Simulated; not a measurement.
**MoI2 (1T sheet): Hubbard U and Hund's J by constrained RPA**

How strongly is the local Coulomb interaction screened in MoI2 (1T sheet)?

Main program and level: unnamed code; non-magnetic PBE, then constrained RPA, plane waves, PAW.

**1. The structure**

The cell holds 3 atoms: 1 Mo and 2 I. Its edges and angles: a = 3.762 Å, b = 3.762 Å, c = 30.818 Å, α = 90.0°, β = 90.0°, γ = 120.0°. Vacuum lies along c.

The structure was relaxed with PBE. The structure was generated from a model, not taken from a measurement. The runs that relaxed it are not among those shown. The program's search for lower electronic states was switched off, so nothing shows that the state found is the lowest. Spin-orbit coupling is left out unless a step names it. The default PAW set here is soft_2. Its files were made with PBE. The Coulomb interaction is cut off across the vacuum.

**2. PBE bands and orbital weights**

This step: DFT, PBE, plane waves, PAW.

input.yaml

```yaml
crystal:
  lattice:
    - [0.0, 2.66001038, 2.66001038]
    - [2.66001038, -2.66001038, 0.0]
    - [17.79295725, 17.79295725, -17.79295725]
  atoms:
    - { symbol: Mo, position: [0.0, 0.0, 0.3165189061] }
    - { symbol: I, position: [0.3333333333, 0.6666666667, 0.3739443148] }
    - { symbol: I, position: [0.6666666667, 0.3333333333, 0.2590934973] }
  periodic: [true, true, false]
kpoints:
  mp_grid: { grid: [6, 6, 1] }
  band_path:
    path:
      - [0.0, 0.0, 0.0]
      - [0.5, 0.0, 0.0]
      - [0.33333333, 0.33333333, 0.0]
      - [0.0, 0.0, 0.0]
    npoints: 10
hamiltonian:
  xc: pbe
scf:
  occupations: { method: gaussian, width: 0.08 }
  n_extra_bands: 19
  max_iter: 150
  lower_state_search: "off"
output:
  eigenvalues: true
  forces: true
  stress: true
  fatbands: true
  write_density: true
  write_potential: true
  elf: true
  volumetric_format: npy
```

Run with:

```bash
dft run input.yaml --threads 4 --pin off --max-ram 14745MiB --backend cpu --events-out ev --progress --plain --runs-dir out
```

Numbers of over 12 decimals in the logs are rounded to 6 here.

What it wrote:

```text
scf.n_extra_bands = 19 over 24 filled bands (N_el = 48.0): the run solves 43 bands
Engine: dft, aarch64-unknown-linux-gnu
Pseudopotentials: kind: paw
Pseudopotential: Mo, paw, valence charge 14, recommended cutoff 420 eV (normal), Mo.paw
Pseudopotential: I, paw, valence charge 17, recommended cutoff 420 eV (normal), I.paw
Functional definition: PBE
  parameter kappa = 0.804
  parameter beta = 0.066725
  exchange = pbe_x(kappa = kappa, mu = beta*pi^2/3)
  correlation = pbe_c(beta = beta)
Crystal: 3 atoms, lattice volume = 377.690 Å³
Basis set: ecut = 420 eV, 7399 PW (Γ), exchange–correlation on 54×54×432 points (8 copies of the dense FFT grid, shifted against one another)
Bands: 43, of which v1, the nominal top of the filled ones, is band 24 counted from 1 (23 counted from 0)
Symmetry: 12 space group operations
Space group: P-3m1 (ITA 164), of the structure as read, at distance tolerance 7.2e-5 Å
k-points: 7 of 36
Non-local potential: Mo, projectors of the file, l = 0: 3, l = 1: 2, l = 2: 2, l = 3: 1
Non-local potential: I, projectors of the file, l = 0: 2, l = 1: 2, l = 2: 2, l = 3: 2
PAW form: soft (Blöchl's): semilocal exchange-correlation on the pseudo side does not see the compensation charge
PAW one-centre angular grid: Mo, 590 points (default); XC on 64 Gauss nodes
PAW one-centre angular grid: I, 590 points (default); XC on 64 Gauss nodes
Initial density: superposition of atomic densities (neutral atoms: chi_scale 0, normalization atom), corrected by the library's trained network
Initial wavefunctions: pseudopotential atomic-orbital guess
Functional: x = pbe(κ = 0.804, μ = 0.219515), c = pbe(β = 0.066725)
SCF iter   1: F=—  HF=-19980.950033 eV  |F-HF|=—  |Δ(HF+E_count)|=         —  Δρ=2.64e-3  dr2=6.50e-2  ethr=1.77e-3  ⟨swp⟩=12.4  Hψ=2200  notcnv=0  defer=60
preconditioner: auto → LDOS  [insulator: Δε(μ)=0.118 eV  Ē_g=11.738 eV  σ=0.080 eV  W_gap=0.69  n_scr=24 (ndim 8)  ℏωp=8.5 eV  f_vac=0.755  D(μ)=3.99/eV (n_scr^D=12)  ε∞_Penn≈1.5  β→1.0]
SCF iter   2: F=—  HF=-19980.945519 eV  |F-HF|=—  |Δ(HF+E_count)|=   4.51e-3  Δρ=2.00e-3  dr2=1.44e-2  ethr=1.35e-4  ⟨swp⟩=3.7  Hψ=604  notcnv=0  defer=86
SCF iter   3: F=—  HF=-19980.941927 eV  |F-HF|=—  |Δ(HF+E_count)|=   3.59e-3  Δρ=7.29e-4  dr2=2.17e-3  ethr=2.99e-5  ⟨swp⟩=2.6  Hψ=429  notcnv=0  defer=86
SCF iter   4: F=—  HF=-19980.941512 eV  |F-HF|=—  |Δ(HF+E_count)|=   4.15e-4  Δρ=1.83e-4  dr2=1.72e-4  ethr=4.52e-6  ⟨swp⟩=3.9  Hψ=467  notcnv=0  defer=86
SCF iter   5: F=—  HF=-19980.941509 eV  |F-HF|=—  |Δ(HF+E_count)|=   3.04e-6  Δρ=5.26e-5  dr2=2.14e-5  ethr=3.59e-7  ⟨swp⟩=3.3  Hψ=348  notcnv=0  defer=86
SCF iter   6: F=—  HF=-19980.941599 eV  |F-HF|=—  |Δ(HF+E_count)|=   8.96e-5  Δρ=1.88e-5  dr2=9.11e-7  ethr=4.47e-8  ⟨swp⟩=2.7  Hψ=485  notcnv=0  defer=86
SCF iter   7: F=-19980.941600 eV  HF=-19980.941600 eV  |F-HF|=1.67e-7  |Δ(HF+E_count)|=   9.18e-7  Δρ=3.70e-6  dr2=4.92e-8  ethr=2.08e-10  ⟨swp⟩=33.0  Hψ=3761  notcnv=0
SCF 1 converged in 7 iterations: F = -19980.941600 eV  dr2 = 4.92e-8
  greatest PAW one-centre occupation: 0.999 electrons in one spin orbital (limit 2), on the I atom at site 2 (counted from 0), in its partial waves of l = 2
NSCF: frozen V_eff on 31 k-points
WARN: The input density's exchange-correlation potential varies sharply where the density is thin. Do not read a vacuum level from v_tot or v_xc, or from such a field of the output density. On a cell that repeats whose density bears no net charge and no dipole along the vacuum's axis use v_es (v_loc + v_h of the components); under efield.dipole_correction with no amplitude use v_es + v_field, which holds any external [...]
SCF converged after 7 iterations
Free energy (F): -19980.941600 eV
Harris-Foulkes:  -19980.941600 eV  (|F-HF|=1.67e-7)
Internal energy: -19980.930477 eV  (E = F + TS)
E sigma→0 (E₀):  -19980.936038 eV
Entropy (-TS):   -0.011123 eV (-3.708 meV/atom)
Fermi energy:    -3.668250 eV
--- Per-component energies (eV) ---
  E_band       = -1554.611963
  E_kinetic    = 819.554931
  E_local      = -104792.878090  (includes V_loc(G=0)·N_el)
  E_nonlocal   = -35.536444
  E_hartree    = 51958.584412
  E_xc         = -438.025838
  E_vxc        = -484.204341  (∫ρ·V_xc dr)
  E_paw        = -12835.172700  (= ΣΔE_a)
  E_vpaw       = -978.717941  (= ΣTr[D̂ρ^β])
  E_aug_tail   = 0.000017  (compensation charges beyond the density's cutoff)
  E_ewald      = 45342.543235
  E_smearing   = -0.011123  (= −TS)
  E_closure    = 0.000000  (closes the sum)
  Σ components = -19980.941600   (vs F -19980.941600, Δ=0.00e0)
--- Forces (eV/Å), atoms counted from 1 ---
  atom   1  Mo     0.00000000     0.00000000     0.00000000
  atom   2  I     -0.00391422    -0.00391422     0.00391422
  atom   3  I      0.00391422     0.00391422    -0.00391422
  max |Σ_I F_I| component: 4.34e-18 eV/Å
--- 2D stress c σ (N/m, compression-positive) ---
        0.053865      -0.026932       0.026932
       -0.026932       0.053865       0.026932
        0.026932       0.026932       0.053865
  P = ½ c Tr σ = 0.0808 N/m
--- Band table (eV; the first three rows and the last of 7) ---
  k-point 0: bands = [... 20 lower, -5.5166, -5.5166, -4.8063, -4.6506, -4.6506, -2.1955, -2.1955, -1.0376 (-1.0379°), ... 15 higher]
  k-point 1: bands = [... 20 lower, -7.0274, -6.1953, -4.9053, -4.1044, -4.0275, -2.8325, -2.3216, -0.4108 (-0.4118°), ... 15 higher]
  k-point 2: bands = [... 20 lower, -7.5263, -6.6713, -5.3368, -3.6085, -3.5528, -2.2706, -2.2283, -0.0484 (-0.0484°), ... 15 higher]
  k-point 6: bands = [... 20 lower, -8.0762, -8.0762, -3.8311, -3.8155, -3.8155, -2.2913, -2.2913, 0.0961, ... 15 higher]
  ° read free of the cell's end (the report's vacuum.weakly_bound_levels)
```

Run time: 11 s. Hardware: 4 threads of Arm Neoverse V1, shared host; peak memory 0.79 GiB; 41 s of CPU time.

The electronic bands at the labelled points (eV, zero at the Fermi level):

| point | band 21 | band 22 | band 23 | band 24 | band 25 | band 26 | band 27 | band 28 |
| --- | --- | --- | --- | --- | --- | --- | --- | --- |
| Γ | -1.85 | -1.85 | -1.14 | -0.98 | -0.98 | 1.47 | 1.47 | 2.63 |
| halfway | -3.54 | -2.84 | -1.45 | -0.17 | -0.10 | 0.94 | 1.36 | 3.74 |
| M | -4.04 | -3.10 | -1.87 | 0.21 | 0.51 | 1.55 | 1.99 | 3.14 |
| halfway | -4.31 | -4.08 | -1.08 | 0.16 | 0.31 | 1.05 | 1.90 | 3.67 |
| K | -4.41 | -4.41 | -0.16 | -0.15 | -0.15 | 1.38 | 1.38 | 3.76 |
| halfway | -3.89 | -3.34 | -0.96 | -0.59 | 0.21 | 0.80 | 1.41 | 4.04 |
| Γ | -1.85 | -1.85 | -1.14 | -0.98 | -0.98 | 1.47 | 1.47 | 2.63 |

Of the projections kept (Mo 4d, I 5p), the largest for each band there; the rest of the weight can lie on other orbitals:

| point | band 21 | band 22 | band 23 | band 24 | band 25 | band 26 | band 27 | band 28 |
| --- | --- | --- | --- | --- | --- | --- | --- | --- |
| Γ | I 5p 0.99 | I 5p 0.99 | Mo 4d 0.81 | Mo 4d 0.98 | Mo 4d 0.98 | Mo 4d 0.50 | Mo 4d 0.50 | I 5p 0.06 |
| M | I 5p 0.97 | I 5p 0.98 | Mo 4d 0.88 | Mo 4d 1.00 | Mo 4d 0.88 | Mo 4d 0.59 | Mo 4d 0.44 | Mo 4d 0.17 |
| K | I 5p 0.75 | I 5p 0.75 | Mo 4d 0.89 | Mo 4d 0.81 | Mo 4d 0.81 | Mo 4d 0.62 | Mo 4d 0.62 | I 5p 0.15 |
| Γ | I 5p 0.99 | I 5p 0.99 | Mo 4d 0.81 | Mo 4d 0.98 | Mo 4d 0.98 | Mo 4d 0.50 | Mo 4d 0.50 | I 5p 0.06 |

ELF in the ca plane at fractional y = 0.000, with atoms of Mo within 0.2 Å of it. It is the smooth field of the valence electrons, not physical close to the nuclei.

Ten even steps from '0' (0.00) to '9' (0.74), each cell a mean:
```
00000000000000000001225988962210000000000000
00000000000000000123432588623443110000000000
00000000000000013577763234236777531000000000
00000000000000136899886322368899974100000000
00000000000000258999887433478889985210000000
00000000000000247999887422478899975200000000
00000000000000125788885222247888753100000000
00000000000000001345652366424655320000000000
00000000000000000012324899842321000000000000
00000000000000000001226966973210000000000000
```
Columns run along c (16.0 Å, from fractional 0.03 to 0.55 of the cell), rows up along a (3.8 Å). Atoms in or near the plane, at fractional coordinates: Mo at (0.32, 0.00).

Electrostatic potential energy in the ca plane at fractional y = 0.000, with atoms of Mo within 0.2 Å of it. With pseudopotentials it is smooth inside the atoms' cores, unlike the true potential.

Values in eV, 6 rows by 16 columns, each cell a mean:
```
  0   0   0   0   0   0  -1  -3 -30 -36  -6  -1   0   0   0   0
  0   0   0   0   0   0  -2  -5 -11 -14  -5  -3  -1   0   0   0
  0   0   0   0   0   0  -5 -11  -4  -3 -10  -7  -1   0   0   0
  0   0   0   0   0   0  -4  -9  -4  -4  -8  -6  -1   0   0   0
  0   0   0   0   0   0  -2  -4 -18 -22  -5  -2   0   0   0   0
  0   0   0   0   0   0  -1  -3 -32 -38  -7  -1   0   0   0   0
```
Columns run along c (16.0 Å, from fractional 0.03 to 0.55 of the cell; values clipped at the 3rd and 97th percentile), rows up along a (3.8 Å). Atoms in or near the plane, at fractional coordinates: Mo at (0.32, 0.00).

**3. Constrained RPA: Mo t2g, bands v2 to c1, 6×6×1 mesh, medium accuracy**

Constrained RPA screens the interaction with every transition except those inside the target bands, which a later many-body model would treat itself.

This step: constrained RPA on PBE, plane waves, PAW.

input.yaml, the sections that differ from step 2:

```yaml
kpoints:
  mp_grid: { grid: [6, 6, 1] }
output:
  crpa:
    kmesh: [6, 6, 1]
    target_bands: [v2, c1]
    projections: [{ species: Mo, l: d, shell: 4, orbitals: [dxz, dyz, dxy] }]
  local_orbitals:
    kmesh: [12, 12, 1]
    orbitals: [{ species: Mo, l: d, shell: 4, orbitals: [dxz, dyz, dxy] }]
    window: { bands: [v2, c1] }
    seedname: lo
# crystal, hamiltonian, scf: as in step 2
```

What it wrote:

```text
[...]
Crystal: 3 atoms, lattice volume = 377.690 Å³
Basis set: ecut = 420 eV, 7399 PW (Γ)
Bands: 43, of which v1, the nominal top of the filled ones, is band 24 counted from 1 (23 counted from 0)
Symmetry: 12 space group operations
[...]
k-points: 7 of 36
[...]
SCF iter   1: F=—  HF=-19980.950147 eV  |F-HF|=—  |Δ(HF+E_count)|=         —  Δρ=2.64e-3  dr2=6.50e-2  ethr=1.77e-3  ⟨swp⟩=12.4  Hψ=2200  notcnv=0  defer=60
[...]
SCF iter   7: F=-19980.941594 eV  HF=-19980.941594 eV  |F-HF|=1.37e-7  |Δ(HF+E_count)|=   9.52e-7  Δρ=3.70e-6  dr2=4.93e-8  ethr=2.08e-10  ⟨swp⟩=23.1  Hψ=2530  notcnv=0
SCF 1 converged in 7 iterations: F = -19980.941594 eV  dr2 = 4.93e-8
[...]
NSCF: frozen V_eff on 22 k-points
[...]
cRPA screening: q 1/36
cRPA screening: q 2/36
cRPA screening: q 8/36 (q-point 3)
cRPA screening: q 14/36 (q-point 4)
cRPA screening: q 17/36 (q-point 8)
cRPA screening: q 23/36 (q-point 9)
cRPA screening: q 35/36 (q-point 15)
SCF converged after 7 iterations
Free energy (F): -19980.941594 eV
[...]
Internal energy: -19980.930471 eV  (E = F + TS)
E sigma→0 (E₀):  -19980.936032 eV
Entropy (-TS):   -0.011123 eV (-3.708 meV/atom)
Fermi energy:    -3.668183 eV
[...]
--- Band table (eV; the first three rows and the last of 7) ---
  k-point 0: bands = [... 20 lower, -5.5165, -5.5165, -4.8062, -4.6506, -4.6506, -2.1954, -2.1954, -1.0363, ... 15 higher]
  k-point 1: bands = [... 20 lower, -7.0274, -6.1952, -4.9053, -4.1043, -4.0274, -2.8325, -2.3216, -0.4092, ... 15 higher]
  k-point 2: bands = [... 20 lower, -7.5263, -6.6712, -5.3367, -3.6084, -3.5527, -2.2705, -2.2282, -0.0481, ... 15 higher]
  k-point 6: bands = [... 20 lower, -8.0762, -8.0762, -3.8310, -3.8154, -3.8154, -2.2912, -2.2912, 0.0961, ... 15 higher]
  the weakly bound empty levels are not read free of the cell's end (no_gap_told)
--- cRPA (band scheme, projected local orbitals): target bands 23..25 (1-based), 3 Wannier function(s), 6×6×1 mesh, 50 bands' worth read of 55 solved, ecut_chi 136.0 eV, v(q+G=0) probe_charge, pair densities all_electron ---
  bands read: the sum over 50 bands ends inside a degenerate multiplet in 3 slots, whose members it reads at an even weight; the widest, k=0: bands 50 to 51 (counted from 1) at 1/2 each
  χ-basis size per q: N_G = 1326..1415
  window electrons = 4.0000, filled by tetrahedron_uncorrected; constrained ε̄⁻¹(q = 0, 0) head = 0.521947; min gauge Gram eig = 0.6826
  Kanamori averages over each shell's own Wannier functions (sites counted from 0, functions from 1):
    Site 0, 4D, 3 of 5 d orbitals (Wannier functions 1, 2, 3; wannier90's mr 2, 3, 5):
      screened: U = 2.5133 eV, U' = 1.9437 eV, J = 0.2630 eV
      screened, to within: U = 9.3e-3 eV, U' = 9.3e-3 eV, J = 9.0e-4 eV
      bare: V = 10.7000 eV, V' = 9.8730 eV, J = 0.3880 eV
  Hermiticity witness max|P − P†| over intra, direct and exchange elements: 8.88e-15 eV (screened), 1.88e-17 eV (bare)
  Reality witness max|Im| over intra, direct and exchange elements: 8.56e-17 eV (screened), 1.53e-17 eV (bare)
```

The job ended after 4.4 min (4 threads; peak memory 2 GiB; 17 min of CPU time).

This step gave:

- U: 2.513 eV
- U prime (inter-orbital): 1.944 eV
- J: 0.2630 eV
- bare V: 10.70 eV
- bare J: 0.3880 eV
- stated bound on U: 0.009236 eV
- U over bare V: 0.2349
- electrons in the window: 4.000
- head of the constrained inverse dielectric matrix: 0.5219
- least eigenvalue of the projection's overlap: 0.6826
- target functions: 3
- bands in the sums: 50
- r.m.s. miss of the model bands: 0.004602 eV
- width of the target bands: 2.379 eV
- weight of the projected orbitals in the window: 0.8494

On the Mo t2g shell, screening brings the on-site interaction from 10.7 eV down to U = 2.51 eV.

Kanamori averages over each shell's functions. Crpa shells, by row:

```
site  element  shell  orbitals  U (eV)  U' (eV)  J (eV)  bare V (eV)  bare V' (eV)  bare J (eV)  bound on U (eV)
   1       Mo     4D         3   2.513    1.944   0.263         10.7         9.873        0.388         0.009236
```

Density-density elements U_iijj, eV. U matrix, by row:

```
orbital  Mo1 dxz  Mo1 dyz  Mo1 dxy
Mo1 dxz    2.513    1.944    1.944
Mo1 dyz    1.944    2.513    1.944
Mo1 dxy    1.944    1.944    2.513
```

Exchange elements U_ijji, eV. J matrix, by row:

| orbital | Mo1 dxz | Mo1 dyz | Mo1 dxy |
| --- | --- | --- | --- |
| Mo1 dxz | - | 0.263 | 0.263 |
| Mo1 dyz | 0.263 | - | 0.263 |
| Mo1 dxy | 0.263 | 0.263 | - |

Projected local orbitals of the target window. The electronic bands at the labelled points (eV, zero at the Fermi level; # counts the bands kept):

```csv
point,#1,#2,#3
Γ,-1.14,-0.98,-0.98
halfway,-1.45,-0.17,-0.10
M,-1.87,0.21,0.51
halfway,-1.08,0.16,0.31
K,-0.16,-0.15,-0.15
halfway,-0.96,-0.59,0.21
Γ,-1.14,-0.98,-0.98
```

The same for Kohn-Sham, solved directly:

```csv
point,#1,#2,#3
Γ,-1.14,-0.98,-0.98
M,-1.87,0.21,0.51
K,-0.16,-0.15,-0.15
Γ,-1.14,-0.98,-0.98
```

The first set of electronic bands as a text plot (rows in eV):

```
    0.5 |                 ********             ***
    0.4 |               **        **         **   **
    0.3 |                           *
    0.2 |             ****************     **       **
    0.1 |             **             ***
    0.0 |           **                ***             ***
   -0.1 |         **                     **
   -0.2 |       **
   -0.3 |       **                      *  **            **
   -0.4 |     **                             **
   -0.5 |     **                      **     *******  *******
   -0.6 |   **                                 ***  **
   -0.7 |                            *                     **
   -0.8 |                                         **         ***
   -0.9 | **                        *               **       ***
   -1.0 |*                                            ***       *
   -1.1 |*****                     *                     ********
   -1.2 |     **                  *
   -1.3 |       **
   -1.4 |         **            **
   -1.5 |
   -1.6 |           **         *
   -1.7 |             **
   -1.8 |               *******
         Γ                   M           K                      Γ
```

Onsite levels, by row:

```
orbital  level less Fermi level (eV)
Mo1 dxz                      -0.4131
Mo1 dyz                      -0.4131
Mo1 dxy                      -0.4131
```

Largest distinct elements between sites. Hoppings, by row:

| from | to | cell | distance (Å) | t (eV) |
| --- | --- | --- | --- | --- |
| Mo1 dxz | Mo1 dxz | 1 1 0 | 3.762 | -0.423 |
| Mo1 dyz | Mo1 dyz | 1 1 0 | 3.762 | 0.1005 |
| Mo1 dyz | Mo1 dyz | -2 0 0 | 7.524 | -0.0438 |
| Mo1 dxy | Mo1 dyz | 1 0 0 | 3.762 | 0.029 |
| Mo1 dyz | Mo1 dyz | 3 0 0 | 11.29 | -0.0271 |
| Mo1 dxz | Mo1 dyz | 0 -1 0 | 3.762 | 0.0225 |
| Mo1 dxy | Mo1 dyz | 1 -1 0 | 6.516 | 0.0217 |
| Mo1 dxy | Mo1 dxz | -3 -2 0 | 9.953 | -0.0158 |
| Mo1 dxz | Mo1 dxz | 4 4 0 | 15.05 | -0.0125 |
| Mo1 dxz | Mo1 dxz | -1 1 0 | 6.516 | 0.0087 |
| Mo1 dxy | Mo1 dxy | -1 -2 0 | 6.516 | 0.0077 |
| Mo1 dyz | Mo1 dxz | 3 1 0 | 9.953 | -0.0075 |

(Part 1 of 2 ends here.)

[Paths, hosts, dates, memory and timing lines, banners, echoed tables and standing remarks are left out of the program output.]

[Logs are printed without paths, hosts, clocks, repeated set-up lines and the standing remarks that a program may print on its own settings, such as how far it seeks lower states.]

[Runs of the session that timed out or met a known fault of the program may be left out.]

[Hosts, paths, dates, database ids (printed as entryN), source tags and the programs' standing remarks are cut or masked in the printed files.]
